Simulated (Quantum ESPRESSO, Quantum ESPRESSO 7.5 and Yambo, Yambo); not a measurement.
# Quasiparticle gap of CaCl2 (1T monolayer) in Yambo

Aim: the G0W0 gap of CaCl2 (1T monolayer) on PBE, step by step.

Main program and level: Quantum ESPRESSO 7.5 and Yambo 5.3.0; PBE and many-body steps on it, plane waves.

### Step 1. Starting point

The cell holds 3 atoms: 1 Ca and 2 Cl. Its edges and angles: a = 4.131 Å, b = 4.131 Å, c = 15.000 Å, α = 90.0°, β = 90.0°, γ = 120.0°. Vacuum lies along c.

The structure was relaxed with PBE. The runs that relaxed it are not among those shown.

### Step 2. Ground state

This step: Quantum ESPRESSO 7.5; DFT, PBE, plane waves, norm-conserving pseudopotentials.

The ground-state density comes first.

The input, pw.in:

```
&control
  calculation = 'scf'
  prefix = 'x'
  outdir = 'o'
  pseudo_dir = 'pseudo'
/
&system
  ibrav = 0
  nat = 3
  ntyp = 2
  ecutwfc = 56.0
  nbnd = 17
  force_symmorphic = .true.
/
&electrons
  conv_thr = 1e-10
  electron_maxstep = 80
  mixing_beta = 0.5
/
ATOMIC_SPECIES
  Ca 40.078 Ca.upf
  Cl 35.45 Cl.upf
CELL_PARAMETERS angstrom
  4.1305021498 0.0000000000 0.0000000000
  -2.0652510750 3.5771197921 0.0000000000
  0.0000000000 0.0000000000 15.0000000000
ATOMIC_POSITIONS crystal
  Ca 0.0000000000 0.0000000000 0.5000000000
  Cl 0.3333333333 0.6666666667 0.5932860480
  Cl 0.6666666667 0.3333333333 0.4067139520
K_POINTS automatic
  9 9 1 0 0 0
```

Started as:

```console
> OMP_NUM_THREADS=1 mpirun -n 4 pw.x -nk 4 -in pw.in > pw.out
```

What it wrote:

```text
Program PWSCF v.7.5 starts

     This program is part of the open-source Quantum ESPRESSO suite
     for quantum simulation of materials; please cite
         "P. Giannozzi et al., J. Phys.:Condens. Matter 21 395502 (2009);
         "P. Giannozzi et al., J. Phys.:Condens. Matter 29 465901 (2017);
         "P. Giannozzi et al., J. Chem. Phys. 152 154105 (2020);
     in publications or presentations arising from this work. More details at
     Message from routine setup:
     using ibrav=0 with symmetry is DISCOURAGED, use correct ibrav instead

     G-vector sticks info

     bravais-lattice index     =            0
     lattice parameter (alat)  =       7.8055  a.u.
     unit-cell volume          =    1495.6301 (a.u.)^3
     number of atoms/cell      =            3
     number of atomic types    =            2
     number of electrons       =        24.00
     number of Kohn-Sham states=           17
     kinetic-energy cutoff     =      56.0000  Ry
     charge density cutoff     =     224.0000  Ry
     scf convergence threshold =      1.0E-10
     mixing beta               =       0.5000
     number of iterations used =            8  plain     mixing
     Exchange-correlation= PBE
                           (   1   4   3   4   0   0   0)

     celldm(1)=   7.805518  celldm(2)=   0.000000  celldm(3)=   0.000000
     celldm(4)=   0.000000  celldm(5)=   0.000000  celldm(6)=   0.000000

     crystal axes: (cart. coord. in units of alat)
               a(1) = (   1.000000   0.000000   0.000000 )
               a(2) = (  -0.500000   0.866025   0.000000 )
               a(3) = (   0.000000   0.000000   3.631520 )

     reciprocal axes: (cart. coord. in units 2 pi/alat)
               b(1) = (  1.000000  0.577350 -0.000000 )
               b(2) = (  0.000000  1.154701  0.000000 )
               b(3) = (  0.000000 -0.000000  0.275367 )
     Pseudo is Norm-conserving + core correction, Zval = 10.0
     Generated using ONCVPSP code by D. R. Hamann
     Using radial grid of 1766 points,  6 beta functions with:
     Pseudo is Norm-conserving + core correction, Zval =  7.0
     Generated using ONCVPSP code by D. R. Hamann
     Using radial grid of 1028 points,  6 beta functions with:
     Ca               10.00    40.07800     Ca( 1.00)
     Cl                7.00    35.45000     Cl( 1.00)

     12 Sym. Ops., with inversion, found

   Cartesian axes

     site n.     atom                  positions (alat units)
         1        Ca     tau(   1) = (   0.0000000   0.0000000   1.8157599  )
         2        Cl     tau(   2) = (  -0.0000000   0.5773503   2.1545300  )
         3        Cl     tau(   3) = (   0.5000000   0.2886751   1.4769897  )

     number of k points=    12
                       cart. coord. in units 2pi/alat
        k(    1) = (   0.0000000   0.0000000   0.0000000), wk =   0.0246914
        k(    2) = (   0.0000000   0.1283001   0.0000000), wk =   0.1481481
        k(    3) = (   0.0000000   0.2566001   0.0000000), wk =   0.1481481
        k(    4) = (   0.0000000   0.3849002   0.0000000), wk =   0.1481481
        k(    5) = (   0.0000000   0.5132002   0.0000000), wk =   0.1481481
        k(    6) = (   0.1111111   0.1924501   0.0000000), wk =   0.1481481
        k(    7) = (   0.1111111   0.3207501   0.0000000), wk =   0.2962963
        k(    8) = (   0.1111111   0.4490502   0.0000000), wk =   0.2962963
        k(    9) = (   0.1111111   0.5773503   0.0000000), wk =   0.1481481
        k(   10) = (   0.2222222   0.3849002   0.0000000), wk =   0.1481481
        k(   11) = (   0.2222222   0.5132002   0.0000000), wk =   0.2962963
        k(   12) = (   0.3333333   0.5773503   0.0000000), wk =   0.0493827

     Dense  grid:    84801 G-vectors     FFT dimensions: (  40,  40, 135)

     Initial potential from superposition of free atoms

     starting charge      23.9951, renormalised to      24.0000
     Starting wfcs are   13 randomized atomic wfcs +    4 random wfcs

     per-process dynamical memory:    65.4 Mb

     Self-consistent Calculation

     iteration #  1     ecut=    56.00 Ry     beta= 0.50

     Threshold (ethr) on eigenvalues was too large:
     Diagonalizing with lowered threshold

     total energy              =    -143.53141460 Ry
     estimated scf accuracy    <       0.08237897 Ry

     iteration #  2     ecut=    56.00 Ry     beta= 0.50

     total energy              =    -143.54722150 Ry
     estimated scf accuracy    <       0.00458713 Ry

     iteration #  3     ecut=    56.00 Ry     beta= 0.50

     total energy              =    -143.54838265 Ry
     estimated scf accuracy    <       0.00109335 Ry

     iteration #  4     ecut=    56.00 Ry     beta= 0.50

     total energy              =    -143.54852503 Ry
     estimated scf accuracy    <       0.00005630 Ry

     iteration #  5     ecut=    56.00 Ry     beta= 0.50

     total energy              =    -143.54853526 Ry
     estimated scf accuracy    <       0.00000620 Ry

     iteration #  6     ecut=    56.00 Ry     beta= 0.50

     total energy              =    -143.54853801 Ry
     estimated scf accuracy    <       0.00000373 Ry

     iteration #  7     ecut=    56.00 Ry     beta= 0.50

     total energy              =    -143.54853848 Ry
     estimated scf accuracy    <       0.00000020 Ry

     iteration #  8     ecut=    56.00 Ry     beta= 0.50

     total energy              =    -143.54853860 Ry
     estimated scf accuracy    <       0.00000007 Ry

     iteration #  9     ecut=    56.00 Ry     beta= 0.50

     total energy              =    -143.54853859 Ry
     estimated scf accuracy    <       0.00000003 Ry

     iteration # 10     ecut=    56.00 Ry     beta= 0.50

     total energy              =    -143.54853860 Ry
     estimated scf accuracy    <          1.7E-09 Ry

     iteration # 11     ecut=    56.00 Ry     beta= 0.50

     total energy              =    -143.54853860 Ry
     estimated scf accuracy    <          1.2E-10 Ry

     iteration # 12     ecut=    56.00 Ry     beta= 0.50

     End of self-consistent calculation

          k = 0.0000 0.0000 0.0000 ( 10627 PWs)   bands (ev):

   -42.6165 -23.6808 -23.5868 -23.5868 -17.1691 -16.7387  -5.9934  -5.4156
    -5.4156  -4.6349  -4.6349  -4.6119   1.5706   1.9319   1.9319   2.5954
     2.8357

          k = 0.0000 0.1283 0.0000 ( 10596 PWs)   bands (ev):

   -42.6157 -23.6764 -23.6018 -23.5892 -17.1295 -16.7490  -5.9538  -5.5233
    -5.4016  -4.8090  -4.6876  -4.5461   1.7531   1.9308   2.0575   2.6053
     2.7134

          k = 0.0000 0.2566 0.0000 ( 10596 PWs)   bands (ev):

   -42.6140 -23.6661 -23.6386 -23.5953 -17.0300 -16.7737  -5.9073  -5.7077
    -5.3627  -5.1212  -4.8195  -4.5029   1.6025   2.3759   2.4293   2.6433
     2.9368

          k = 0.0000 0.3849 0.0000 ( 10568 PWs)   bands (ev):

     [... further k-points ...]

     highest occupied, lowest unoccupied level (ev):    -4.4984    1.3172

!    total energy              =    -143.54853860 Ry
     estimated scf accuracy    <          1.8E-12 Ry

     The total energy is the sum of the following terms:
     one-electron contribution =    -382.73289880 Ry
     hartree contribution      =     193.09230090 Ry
     xc contribution           =     -32.73661421 Ry
     ewald contribution        =      78.82867352 Ry

     convergence has been achieved in  12 iterations

     XML data file, charge density, pseudopotentials, collected wavefunctions

=------------------------------------------------------------------------------=
   JOB DONE.
=------------------------------------------------------------------------------=
```

It took 13 s on 4 MPI ranks of Arm Neoverse V2, shared host; peak memory 0.44 GiB; 52 s of CPU time.

Numbers from this step:

- total energy: -1953.0774 eV
- gap: 5.816 eV
- k of the valence top: 0.1111, 0.1111, 0
- k of the conduction bottom: 0, 0.4444, 0
- least direct gap: 6.030 eV

The gap is indirect, with the least direct gap 0.21 eV higher.

### Step 3. Bands along the symmetry lines

Levels along a band path, at the cheap level, show where the edges lie and whether the meshes to come will hold them.

The input, pw.in:

```
&control
  calculation = 'bands'
  prefix = 'x'
  outdir = 'o'
  pseudo_dir = 'pseudo'
/
&system
  ibrav = 0
  nat = 3
  ntyp = 2
  ecutwfc = 56.0
  nbnd = 18
  force_symmorphic = .true.
/
&electrons
  conv_thr = 1e-9
  electron_maxstep = 80
  diago_full_acc = .true.
  diago_thr_init = 5e-6
/
ATOMIC_SPECIES
  Ca 40.078 Ca.upf
  Cl 35.45 Cl.upf
CELL_PARAMETERS angstrom
  4.1305021498 0.0000000000 0.0000000000
  -2.0652510750 3.5771197921 0.0000000000
  0.0000000000 0.0000000000 15.0000000000
ATOMIC_POSITIONS crystal
  Ca 0.0000000000 0.0000000000 0.5000000000
  Cl 0.3333333333 0.6666666667 0.5932860480
  Cl 0.6666666667 0.3333333333 0.4067139520
K_POINTS crystal
  25
  0.00000000 0.00000000 0.00000000 1
  0.06250000 0.00000000 0.00000000 1
  0.12500000 0.00000000 0.00000000 1
  0.18750000 0.00000000 0.00000000 1
  0.25000000 0.00000000 0.00000000 1
  0.31250000 0.00000000 0.00000000 1
  0.37500000 0.00000000 0.00000000 1
  0.43750000 0.00000000 0.00000000 1
  0.50000000 0.00000000 0.00000000 1
  0.47916667 0.04166667 0.00000000 1
  0.45833333 0.08333333 0.00000000 1
  0.43750000 0.12500000 0.00000000 1
  0.41666666 0.16666666 0.00000000 1
  0.39583333 0.20833333 0.00000000 1
  0.37500000 0.25000000 0.00000000 1
  0.35416666 0.29166666 0.00000000 1
  0.33333333 0.33333333 0.00000000 1
  0.29166666 0.29166666 0.00000000 1
  0.25000000 0.25000000 0.00000000 1
  0.20833333 0.20833333 0.00000000 1
  0.16666666 0.16666666 0.00000000 1
  0.12500000 0.12500000 0.00000000 1
  0.08333333 0.08333333 0.00000000 1
  0.04166667 0.04166667 0.00000000 1
  0.00000000 0.00000000 0.00000000 1
```

What it wrote:

```text
[banner, memory and clock lines left out]
Program PWSCF v.7.5 starts

     Atomic positions and unit cell read from directory:
     o/x.save/

     Message from routine setup:
     using ibrav=0 with symmetry is DISCOURAGED, use correct ibrav instead

     G-vector sticks info

     bravais-lattice index     =            0
     lattice parameter (alat)  =       7.8055  a.u.
     unit-cell volume          =    1495.6301 (a.u.)^3
     number of atoms/cell      =            3
     number of atomic types    =            2
     number of electrons       =        24.00
     number of Kohn-Sham states=           18
     kinetic-energy cutoff     =      56.0000  Ry
     charge density cutoff     =     224.0000  Ry
     Exchange-correlation= PBE
                           (   1   4   3   4   0   0   0)

     celldm(1)=   7.805518  celldm(2)=   0.000000  celldm(3)=   0.000000
     celldm(4)=   0.000000  celldm(5)=   0.000000  celldm(6)=   0.000000

     crystal axes: (cart. coord. in units of alat)
               a(1) = (   1.000000   0.000000   0.000000 )
               a(2) = (  -0.500000   0.866025   0.000000 )
               a(3) = (   0.000000   0.000000   3.631520 )

     reciprocal axes: (cart. coord. in units 2 pi/alat)
               b(1) = (  1.000000  0.577350 -0.000000 )
               b(2) = (  0.000000  1.154701  0.000000 )
               b(3) = (  0.000000 -0.000000  0.275367 )
     Pseudo is Norm-conserving + core correction, Zval = 10.0
     Generated using ONCVPSP code by D. R. Hamann
     Using radial grid of 1766 points,  6 beta functions with:
     Pseudo is Norm-conserving + core correction, Zval =  7.0
     Generated using ONCVPSP code by D. R. Hamann
     Using radial grid of 1028 points,  6 beta functions with:
     Ca               10.00    40.07800     Ca( 1.00)
     Cl                7.00    35.45000     Cl( 1.00)

     12 Sym. Ops., with inversion, found

   Cartesian axes

     site n.     atom                  positions (alat units)
         1        Ca     tau(   1) = (   0.0000000   0.0000000   1.8157599  )
         2        Cl     tau(   2) = (  -0.0000000   0.5773503   2.1545300  )
         3        Cl     tau(   3) = (   0.5000000   0.2886751   1.4769897  )

     number of k points=    25
                       cart. coord. in units 2pi/alat
        k(    1) = (   0.0000000   0.0000000   0.0000000), wk =   0.0800000
        k(    2) = (   0.0625000   0.0360844   0.0000000), wk =   0.0800000
        k(    3) = (   0.1250000   0.0721688   0.0000000), wk =   0.0800000
[...]
[... 13 further rows ...]
        k(   24) = (   0.0416667   0.0721688   0.0000000), wk =   0.0800000
        k(   25) = (   0.0000000   0.0000000   0.0000000), wk =   0.0800000

     Dense  grid:    84801 G-vectors     FFT dimensions: (  40,  40, 135)

     The potential is recalculated from file :
     o/x.save/charge-density

     Starting wfcs are   13 randomized atomic wfcs +    5 random wfcs

     Band Structure Calculation

     End of band structure calculation

          k = 0.0000 0.0000 0.0000 ( 10627 PWs)   bands (ev):

   -42.6165 -23.6808 -23.5868 -23.5868 -17.1691 -16.7387  -5.9934  -5.4156
    -5.4156  -4.6349  -4.6349  -4.6119   1.5706   1.9319   1.9319   2.5954
     2.8357   3.3609

          k = 0.0625 0.0361 0.0000 ( 10610 PWs)   bands (ev):

   -42.6162 -23.6794 -23.5917 -23.5876 -17.1562 -16.7421  -5.9799  -5.4543
[...]
2.7697   3.3602

          k = 0.1250 0.0722 0.0000 ( 10590 PWs)   bands (ev):

[...]
2.7100   3.3621

[...]
k = 0.0417 0.0722 0.0000 ( 10603 PWs)   bands (ev):

[...]
2.7546   3.3602

          k = 0.0000 0.0000 0.0000 ( 10627 PWs)   bands (ev):

   -42.6165 -23.6808 -23.5868 -23.5868 -17.1691 -16.7387  -5.9934  -5.4156
    -5.4156  -4.6349  -4.6349  -4.6119   1.5706   1.9319   1.9319   2.5954
     2.8357   3.3609

     XML data file, pseudopotentials, collected wavefunctions
```

Wall time 10 s (4 MPI ranks); peak memory 0.36 GiB.

This step gave:

| Property | Result |
| --- | --- |
| gap | 5.799 eV |
| k of the valence top | 0.125, 0.125, 0 |
| k of the conduction bottom | 0.5, 0, 0 |
| least direct gap | 6.031 eV |

The gap is 5.799 eV, −0.017 eV from the run before at this level.

Electronic bands along the path, in eV, zero at the top of the highest filled band:

| point | band 9 | band 10 | band 11 | band 12 | band 13 | band 14 | band 15 | band 16 |
| --- | --- | --- | --- | --- | --- | --- | --- | --- |
| Γ | -0.92 | -0.14 | -0.14 | -0.12 | 6.07 | 6.43 | 6.43 | 7.09 |
| halfway | -0.85 | -0.67 | -0.36 | -0.02 | 6.05 | 6.97 | 6.99 | 7.20 |
| M | -0.69 | -0.67 | -0.43 | -0.39 | 5.80 | 7.19 | 7.50 | 8.10 |
| halfway | -0.94 | -0.68 | -0.41 | -0.39 | 6.13 | 7.04 | 7.22 | 7.98 |
| K | -1.32 | -0.64 | -0.43 | -0.43 | 6.64 | 6.88 | 6.88 | 8.02 |
| halfway | -0.90 | -0.71 | -0.45 | -0.03 | 6.30 | 6.55 | 7.26 | 7.45 |
| Γ | -0.92 | -0.14 | -0.14 | -0.12 | 6.07 | 6.43 | 6.43 | 7.09 |

### Step 4. Empty states on the mesh, 6×6×1 mesh, 74 bands

The sums over transitions need many empty states on a uniform mesh; this step solves for them.

The input, pw.in:

```
&control
  calculation = 'nscf'
  prefix = 'x'
  outdir = 'o'
  pseudo_dir = 'pseudo'
/
&system
  ibrav = 0
  nat = 3
  ntyp = 2
  ecutwfc = 56.0
  nbnd = 74
  force_symmorphic = .true.
/
&electrons
  conv_thr = 1e-9
  electron_maxstep = 80
  diago_full_acc = .true.
  diago_thr_init = 5e-6
/
ATOMIC_SPECIES
  Ca 40.078 Ca.upf
  Cl 35.45 Cl.upf
CELL_PARAMETERS angstrom
  4.1305021498 0.0000000000 0.0000000000
  -2.0652510750 3.5771197921 0.0000000000
  0.0000000000 0.0000000000 15.0000000000
ATOMIC_POSITIONS crystal
  Ca 0.0000000000 0.0000000000 0.5000000000
  Cl 0.3333333333 0.6666666667 0.5932860480
  Cl 0.6666666667 0.3333333333 0.4067139520
K_POINTS automatic
  6 6 1 0 0 0
```

What it wrote:

```text
[banner, memory and clock lines left out]
Program PWSCF v.7.5 starts

     Atomic positions and unit cell read from directory:
     o/x.save/

     Message from routine setup:
     using ibrav=0 with symmetry is DISCOURAGED, use correct ibrav instead

     G-vector sticks info

     bravais-lattice index     =            0
     lattice parameter (alat)  =       7.8055  a.u.
     unit-cell volume          =    1495.6301 (a.u.)^3
     number of atoms/cell      =            3
     number of atomic types    =            2
     number of electrons       =        24.00
     number of Kohn-Sham states=           74
     kinetic-energy cutoff     =      56.0000  Ry
     charge density cutoff     =     224.0000  Ry
     Exchange-correlation= PBE
                           (   1   4   3   4   0   0   0)

     celldm(1)=   7.805518  celldm(2)=   0.000000  celldm(3)=   0.000000
     celldm(4)=   0.000000  celldm(5)=   0.000000  celldm(6)=   0.000000

     crystal axes: (cart. coord. in units of alat)
               a(1) = (   1.000000   0.000000   0.000000 )
               a(2) = (  -0.500000   0.866025   0.000000 )
               a(3) = (   0.000000   0.000000   3.631520 )

     reciprocal axes: (cart. coord. in units 2 pi/alat)
               b(1) = (  1.000000  0.577350 -0.000000 )
               b(2) = (  0.000000  1.154701  0.000000 )
               b(3) = (  0.000000 -0.000000  0.275367 )
     Pseudo is Norm-conserving + core correction, Zval = 10.0
     Generated using ONCVPSP code by D. R. Hamann
     Using radial grid of 1766 points,  6 beta functions with:
     Pseudo is Norm-conserving + core correction, Zval =  7.0
     Generated using ONCVPSP code by D. R. Hamann
     Using radial grid of 1028 points,  6 beta functions with:
     Ca               10.00    40.07800     Ca( 1.00)
     Cl                7.00    35.45000     Cl( 1.00)

     12 Sym. Ops., with inversion, found

   Cartesian axes

     site n.     atom                  positions (alat units)
         1        Ca     tau(   1) = (   0.0000000   0.0000000   1.8157599  )
         2        Cl     tau(   2) = (  -0.0000000   0.5773503   2.1545300  )
         3        Cl     tau(   3) = (   0.5000000   0.2886751   1.4769897  )

     number of k points=     7
                       cart. coord. in units 2pi/alat
        k(    1) = (   0.0000000   0.0000000   0.0000000), wk =   0.0555556
        k(    2) = (   0.0000000   0.1924501   0.0000000), wk =   0.3333333
        k(    3) = (   0.0000000   0.3849002   0.0000000), wk =   0.3333333
        k(    4) = (   0.0000000  -0.5773503   0.0000000), wk =   0.1666667
        k(    5) = (   0.1666667   0.2886751   0.0000000), wk =   0.3333333
        k(    6) = (   0.1666667   0.4811252   0.0000000), wk =   0.6666667
        k(    7) = (   0.3333333   0.5773503   0.0000000), wk =   0.1111111

     Dense  grid:    84801 G-vectors     FFT dimensions: (  40,  40, 135)

     The potential is recalculated from file :
     o/x.save/charge-density

     Starting wfcs are   13 randomized atomic wfcs +   61 random wfcs

     Band Structure Calculation

     End of band structure calculation

          k = 0.0000 0.0000 0.0000 ( 10627 PWs)   bands (ev):

   -42.6165 -23.6808 -23.5868 -23.5868 -17.1691 -16.7387  -5.9934  -5.4156
    -5.4156  -4.6349  -4.6349  -4.6119   1.5706   1.9319   1.9319   2.5954
     2.8356   3.3609   3.3609   3.6874   3.9630   5.4762   6.7373   6.9968
[...]
21.6521  21.6668

          k = 0.0000 0.1925 0.0000 ( 10580 PWs)   bands (ev):

[...]
21.7339  22.3397

          k = 0.0000 0.3849 0.0000 ( 10568 PWs)   bands (ev):

[...]
18.8579  18.9583  19.0791  19.8009  20.0465  20.1579  20.5587  20.7923
    20.8440  21.0890  21.5746  21.7894  22.1157  22.1825  22.7614  22.9230
    23.0272  23.6083

          k = 0.0000-0.5774 0.0000 ( 10598 PWs)   bands (ev):

     [... further k-points ...]

     highest occupied, lowest unoccupied level (ev):    -4.5093    1.3021

     XML data file, pseudopotentials, collected wavefunctions
```

Wall time 17 s (4 MPI ranks); peak memory 0.57 GiB.

This step gave:

| Property | Result |
| --- | --- |
| gap | 5.811 eV |
| k of the valence top | 0, 0.1667, 0 |
| k of the conduction bottom | 0, -0.5, 0 |
| least direct gap | 6.030 eV |
| k points computed | 7 |
| lowest point of the top converged band, above the valence top | 26.18 eV |

On this mesh the gap is 5.811 eV.

(Continued in part 2 of 2.)

[Paths, hosts, dates, memory and timing lines, banners, echoed tables and standing remarks are left out of the program output.]

[Logs are printed without paths, hosts, clocks, repeated set-up lines and the standing remarks that a program may print on its own settings, such as how far it seeks lower states.]

[Runs of the session that timed out or met a known fault of the program may be left out.]

[Hosts, paths, dates, database ids (printed as entryN), source tags and the programs' standing remarks are cut or masked in the printed files.]
